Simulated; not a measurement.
```cif
data_alau
_symmetry_space_group_name_H-M 'P 1'
_symmetry_Int_Tables_number 1
_cell_length_a 2.8141
_cell_length_b 2.8141
_cell_length_c 37.9335
_cell_angle_alpha 90.000
_cell_angle_beta 90.000
_cell_angle_gamma 120.000
_cell_volume 260.16
loop_
_atom_site_label
_atom_site_type_symbol
_atom_site_fract_x
_atom_site_fract_y
_atom_site_fract_z
_atom_site_occupancy
Al1 Al 0.00000 0.00000 0.14731 1
Au2 Au 0.33333 0.66667 0.20501 1
Au3 Au 0.66667 0.33333 0.27126 1
Al4 Al 0.00000 0.00000 0.32897 1
_calc_subject 'λ, α²F and ρ(T) of Al-Au-Au-Al stack of (111) layers'
_calc_method 'DFT LDA, scalar-relativistic, plane waves, PAW; PAW set soft_1'
_calc_program 'unnamed code'
_calc_settings_of_one_run 'cutoff 420 eV, 9×9×1 k-mesh, Methfessel-Paxton occupations, smearing width 0.2 eV, 24×24×1 scattering mesh, 3×3×1 q-mesh, PAW set soft 1'
_calc_cost '10 runs, 27 min in all on 4 threads of Arm Neoverse V1, shared host (the runs of this entry)'
_calc_notes 'Values taken over the cell’s volume include its vacuum. The program’s warnings: symmetry narrowed by fft grid. The resistivity is not converged: the component that moves most changes by 20 % between the two finest meshes at 300 K. No spin–orbit coupling, which matters for Au. The structure is a hand-built model. A finer rung stopped at an imaginary mode of its scattering step, so the stability of the lattice, and with it these numbers, is not settled. In the run quoted no mode is imaginary at the wavevectors of the 3×3×1 mesh; another run of the session found or stopped at an imaginary mode. A coarser run stopped at an imaginary mode, so the soft modes hang on the meshes. Only scattering by harmonic phonons counts; impurities, grain boundaries and thermal expansion are left out. The structure was built by hand as an ordered model, and its stability against other phases was not tested.'
_calc_run 'LDA, q 3×3×1, k 9×9×1, scattering 24×24×1 (scattering mesh 24×24×1)'
_calc_coupling_constant_lambda '0.648'
_calc_log_mean_phonon_energy_omega_log '9.60 meV'
_calc_states_at_the_fermi_level '0.738 states/eV/spin/cell'
_calc_sheet_resistance_at_300_k '96.8 Ω per square'
_calc_change_between_its_two_finest_scattering_meshes 'λ 16 %, resistivity at 300 K 20 %'
_calc_time_of_that_run '5.3 min'
```

[Logs are printed without paths, hosts, clocks, repeated set-up lines and the standing remarks that a program may print on its own settings, such as how far it seeks lower states.]

[Hosts, paths, dates, database ids (printed as entryN), source tags and the programs' standing remarks are cut or masked in the printed files.]
